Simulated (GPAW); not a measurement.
# Work function of O/Ag(100) at several levels, part 2 of 2

Wanted: work functions and dipole of O/Ag(100), with the cost of each level.

GPAW 26.7.0; GPAW, PAW setups; slab in vacuum, relaxation (the session's first sound run).

So far, upper work function (eV): step 2 (relaxation, PBE, GPAW) 8.28; step 5 (self-consistent run: xc = "RPBE") 8.15; step 6 (self-consistent run: xc = "vdW-DF2", GPAW, PAW setups, GPAW) 8.86; step 7 (OptPBE vdW: xc = "optPBE-vdW", GPAW, PAW setups, GPAW) 8.57; step 8 (self-consistent run: xc = "revPBE") 8.15.

**9. Real-space grid: mode = "fd"**

A real-space grid is a second complete basis, so it checks the plane-wave result.

Input file run.py:

```python
import json
import numpy as np
from ase import Atoms
from gpaw import GPAW

slab = Atoms(
    ['Ag', 'Ag', 'Ag', 'Ag', 'O'],
    positions=[
        [1.44603, 1.44603, 9.00000],
        [0.00000, 0.00000, 11.04500],
        [1.44603, 1.44603, 13.13798],
        [0.00000, 0.00000, 15.22326],
        [1.44603, 0.00000, 16.58624]],
    cell=[[2.89207, 0.0, 0.0], [0.0, 2.89207, 0.0], [0.0, 0.0, 25.67158]],
    pbc=[True, True, False])

slab.calc = GPAW(mode='fd', h=0.18, xc='PBE', kpts={'size': (11, 11, 1), 'gamma': True},
                 occupations={'name': 'fermi-dirac', 'width': 0.1}, nbands='160%',
                 convergence={'density': 1e-05}, maxiter=200,
                 poissonsolver={'dipolelayer': 'xy'},
                 symmetry={'tolerance': 1e-3}, txt='slab.txt')
result = {}
energy = slab.get_potential_energy()
fermi = slab.calc.get_fermi_level()
v = slab.calc.get_electrostatic_potential().mean((0, 1)) - fermi
n = slab.calc.get_pseudo_density().mean((0, 1))
L = slab.cell[2, 2]
z = np.arange(len(v)) * L / len(v)
low, high = slab.positions[:, 2].min(), slab.positions[:, 2].max()
below, above = np.interp([low - 6.8, high + 6.8], z, v)
slopes = [np.interp(x, z, np.gradient(v, z)) for x in (low - 6.8, high + 6.8)]
eps = np.array([[slab.calc.get_eigenvalues(k, s) for k in range(len(slab.calc.get_ibz_k_points()))]
                for s in range(slab.calc.get_number_of_spins())]) - fermi
top, bottom = eps[eps < 0].max(), eps[eps > 0].min()
dipole = slab.get_dipole_moment()[2]
print(f'energy {energy:.4f} eV, Fermi level {fermi:.4f} eV, dipole {dipole:.5f} e A')
print(f'potential 6.8 A off the faces, from the Fermi level: lower {below:.4f} eV, upper {above:.4f} eV')
print(f'slope of the potential there: lower {slopes[0]:.5f}, upper {slopes[1]:.5f} eV/A')
print(f'nearest levels on the mesh: {top:.4f} and {bottom:.4f} eV')
print('magnetic moment', round(slab.get_magnetic_moment(), 3))
result.update(energy=energy, fermi=fermi, dipole=dipole, below=below, above=above, slopes=slopes, edges=[top, bottom],
              z=z.tolist(), v=v.tolist(), n=n.tolist(), positions=slab.positions.tolist(),
              forces=slab.get_forces(apply_constraint=False).tolist(), moments=slab.get_magnetic_moments().tolist())
json.dump(result, open('result.json', 'w'))
```

Command:

```console
$ OMP_NUM_THREADS=1 OPENBLAS_NUM_THREADS=1 python run.py
```

The job ended after 29 min (1 thread of Arm Neoverse V1, shared host; peak memory 1.8 GiB).

This step gave:

```yaml
dipole_along_the_normal: -0.1825 e·Å
levels_nearest_the_fermi_level_on_the_mesh: -0.01952, 0.009599 eV from the Fermi level
upper_work_function: 8.296 eV
lower_work_function: 4.347 eV
```

The electrostatic potential energy of an electron (without an applied field's), less the Fermi level, planar mean oscillates, so the rows of the table below give means over windows of 2.05 Å about each position, cut where the curve ends. Its maxima inside the range that stand out by 2 % of the span (Å: eV): 10.0: -0.743, 12.1: -0.407, 14.2: -0.439, 16.1: -1.28. Its minima: 9.0: -17.3, 11.1: -17.5, 13.1: -17.3, 15.2: -17.4, 16.6: -6.47.

The electrostatic potential energy of an electron (without an applied field's), less the Fermi level, planar mean by z; means over each step:

z (Å), electrostatic potential energy of an electron (without an applied field's), less the Fermi level, planar mean (eV) and a bar from the least value:
```
     1.02        4.4 #######################
     3.07        4.3 #######################
     5.12        4.3 #######################
     7.17        3.4 #####################
     9.22       -7.9 #
    11.28       -8.1 
    13.32       -8.0 
    15.37       -8.2 
    17.42        4.3 #######################
    19.47        8.3 ##############################
    21.52        8.3 ##############################
    23.57        8.3 ##############################
```

The upper face's work function is 8.296 eV, against 8.279 eV in the first plane-wave PBE run at this geometry.

**10. Atomic orbitals: mode = "lcao"**

Atom-centred orbitals end a few angstrom from the surface, which tests how much the density's tail matters.

Edit run.py of step 9 so:

```diff
@@ -16,4 +16,4 @@
 
-slab.calc = GPAW(mode='fd', h=0.18, xc='PBE', kpts={'size': (11, 11, 1), 'gamma': True},
-                 occupations={'name': 'fermi-dirac', 'width': 0.1}, nbands='160%',
+slab.calc = GPAW(mode='lcao', basis='dzp', h=0.18, xc='PBE', kpts={'size': (11, 11, 1), 'gamma': True},
+                 occupations={'name': 'fermi-dirac', 'width': 0.1}, nbands='120%',
                  convergence={'density': 1e-05}, maxiter=200,
```

The job ended after 27 min (1 thread; peak memory 0.44 GiB).

Numbers from this step:

```yaml
dipole_along_the_normal: -0.1882 e·Å
levels_nearest_the_fermi_level_on_the_mesh: -0.005190, 0.01524 eV from the Fermi level
upper_work_function: 8.387 eV
lower_work_function: 4.316 eV
```

The upper face's work function is 8.387 eV, against 8.279 eV in the first plane-wave PBE run at this geometry.

**11. The ladder**

Times are for 1 thread of Arm Neoverse V1, shared host. Results by setting:

```tsv
no.	run	upper work function (eV)	lower work function (eV)	time	memory (GiB)
1	pw	8.279	4.352	8.1 min	0.42
2	LDA	8.592	4.768	7.6 min	0.42
3	RPBE	8.154	4.153	7.8 min	0.42
4	vdW DF2	8.855	4.765	51 min	0.58
5	optPBE vdW	8.574	4.528	7.3 min	0.57
6	revPBE	8.153	4.178	8.6 min	0.42
7	fd	8.296	4.347	29 min	1.8
8	lcao	8.387	4.316	27 min	0.44
```

**12. Side by side**

Results and costs are gathered.

This step: comparison of work functions, dipole and cost (GPAW 26.7.0).

Ladder, by row:

```tsv
step	code	work function, upper (eV)	work function, lower (eV)	dipole (e Å)	wall time (s)	peak memory (GiB)	threads
pw	GPAW	8.279	4.352	-0.182	484.6	0.42	1
LDA	GPAW	8.592	4.768	-0.1773	454.8	0.42	1
RPBE	GPAW	8.154	4.153	-0.1854	469.6	0.42	1
vdW-DF2	GPAW	8.855	4.765	-0.1895	3083	0.58	1
optPBE-vdW	GPAW	8.574	4.528	-0.1875	438.6	0.57	1
revPBE	GPAW	8.153	4.178	-0.1842	518.1	0.42	1
fd	GPAW	8.296	4.347	-0.1825	1768	1.79	1
lcao	GPAW	8.387	4.316	-0.1882	1648	0.44	1
```

**13. A changed run**

One more run, with changed settings.

This step: GPAW, PAW setups; slab in vacuum (GPAW 26.7.0).

Edit run.py of step 10 so:

```diff
@@ -3,3 +3,3 @@
 from ase import Atoms
-from gpaw import GPAW
+from gpaw import GPAW, PW
 
@@ -16,5 +16,5 @@
 
-slab.calc = GPAW(mode='lcao', basis='dzp', h=0.18, xc='PBE', kpts={'size': (11, 11, 1), 'gamma': True},
-                 occupations={'name': 'fermi-dirac', 'width': 0.1}, nbands='120%',
-                 convergence={'density': 1e-05}, maxiter=200,
+slab.calc = GPAW(mode=PW(140), xc='PBE', kpts={'size': (11, 11, 1), 'gamma': True},
+                 occupations={'name': 'fermi-dirac', 'width': 0.1}, nbands='160%',
+                 convergence={'density': 1e-05}, maxiter=75,
                  poissonsolver={'dipolelayer': 'xy'},
```

It took 1.7 min on 1 thread; peak memory 0.17 GiB.

The run finished. A setting was moved off its sound value on purpose, so it serves as a test and not as the result.

The fault put into the input: a cutoff far too low (ecut = 140).

The two runs compared:

```tsv
quantity	this run	sound run	difference
dipole along the normal (e·Å)	-0.11269	-0.18202	0.0693
```

One result that differs is the dipole along the normal, -0.113 e·Å against -0.182 e·Å.

**14. Summary of results**

```
work function, upper and lower face : 8.279 and 4.352 eV
dipole along the normal             : -0.182 e Å
```

What this shows: With plane waves and PBE the work function is 8.28 eV on the upper face and 4.35 eV on the lower. The two faces differ by 3.9 eV, the step that the slab's dipole makes (e p/(ε0 A) gives 3.9 eV), so the dipole layer is needed. Over the sound runs of the table the upper face's work function spans 8.153 (revPBE) to 8.855 eV (vdW-DF2). Atomic orbitals miss the plane-wave value by 0.11 eV, since they describe the tail of the density in the vacuum poorly. A step this large can push the bands of the two faces into overlap; where that closed the gap, the step is pinned by the semilocal gap, which is too small. The cell of 8.36 Å² holds one O, started on one chosen site; other sites and coverages weren't tried. The in-plane lattice was kept as typed, which isn't the functional's own and leaves some strain; spin-orbit coupling and temperature are left out.

[Logs are printed without paths, hosts, clocks, repeated set-up lines and the standing remarks that a program may print on its own settings, such as how far it seeks lower states.]

[Hosts, paths, dates, database ids (printed as entryN), source tags and the programs' standing remarks are cut or masked in the printed files.]
